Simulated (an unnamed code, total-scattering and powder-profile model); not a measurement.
# Cell from a noisy scan: NaBr6N

Simulated profile: kinematic lines, pseudo-Voigt shape with a Gaussian part from the instrument and a Lorentzian part 0.9λ/(D cos θ) + 4ε tan θ from the sample; no absorption or asymmetry.

Set-up: Cu Kα1+Kα2 X-rays, λ = 1.5406 Å (Kα1); 5° to 60° in steps of 0.01°; instrument width H² = U tan²θ + V tan θ + W with U = 0.0244, V = -0.0058, W = 0.00456 deg²; strongest peak 30000 counts, Poisson noise, background 1 % of it at low angle. The phase is pure NaBr6N. A made-up structure: cell and coordinates come from a PBEsol relaxation of a made-up starting structure. Peaks picked from the smoothed scan:

```
2θ (°)  height  FWHM (°)
16.762     2.7     0.185
24.445    57.1     0.209
28.689    10.1     0.209
30.323   100.0     0.230
30.850    27.2     0.163
33.861     1.7     0.224
35.786     4.4     0.247
38.458    56.5     0.257
39.739    16.2     0.250
40.583    15.2     0.245
43.807     5.8     0.285
46.476     1.5     0.267
47.571     2.1     0.303
50.083     6.2     0.295
51.824    14.1     0.308
53.530     7.1     0.290
54.842    20.0     0.599
56.174     1.2     0.287
59.359     4.2     0.241
```

Picked widths are read at half the prominence, so those of peaks with close neighbours or at the end of the range are artefacts. Each line has a Kα2 partner, which isn't picked apart here.

Q: What cell do the peaks give, and how far can it be trusted?

On hexagonal axes (1/d² = 4(h² + hk + k²)/(3a²) + l²/c²) the peaks free of neighbours at other d are 16.762° = 101, 24.445° = 021, 28.689° = 012, 30.323° = 211, 30.850° = 300, 35.786° = 220, 38.458° = 122, 39.739° = 131, 40.583° = 003, 43.807° = 401, 50.083° = 042, 51.824° = 303, 53.530° = 232. Least squares on the picked positions gives a = 10.0322 Å, c = 6.6635 Å, r.m.s. 0.0076° in 2θ. The other picked peaks are weak, overlap or lie at the end of the range, and are left out of the fit. Where Kα1 and Kα2 aren't resolved the maximum lies above the Kα1 position, which biases the cell low.

The simulation used a = 10.0378 Å, c = 6.6654 Å in R-3m, with crystallites of 60 nm and microstrain 0.0005; 23 lines above 0.2 % of the strongest lie in the range and 19 maxima were picked. The fitted edges miss the true ones by up to 0.0056 Å.

All indices obey -h+k+l=3n, so the lattice is rhombohedrally centred (R). The space group sets no further condition on zones or rows. Absences alone leave R3, R-3, R32, R3m and R-3m; intensities must choose among them.

Measured cost: 26 s on 4 threads of Arm Neoverse V2, shared host (unnamed code, cell relaxation, PBEsol, NaBr6N, 8 atoms, k-mesh 5×5×5, cutoff 420 eV).

[Logs are printed without paths, hosts, clocks, repeated set-up lines and the standing remarks that a program may print on its own settings, such as how far it seeks lower states.]

[A formula made up here can match a known compound.]
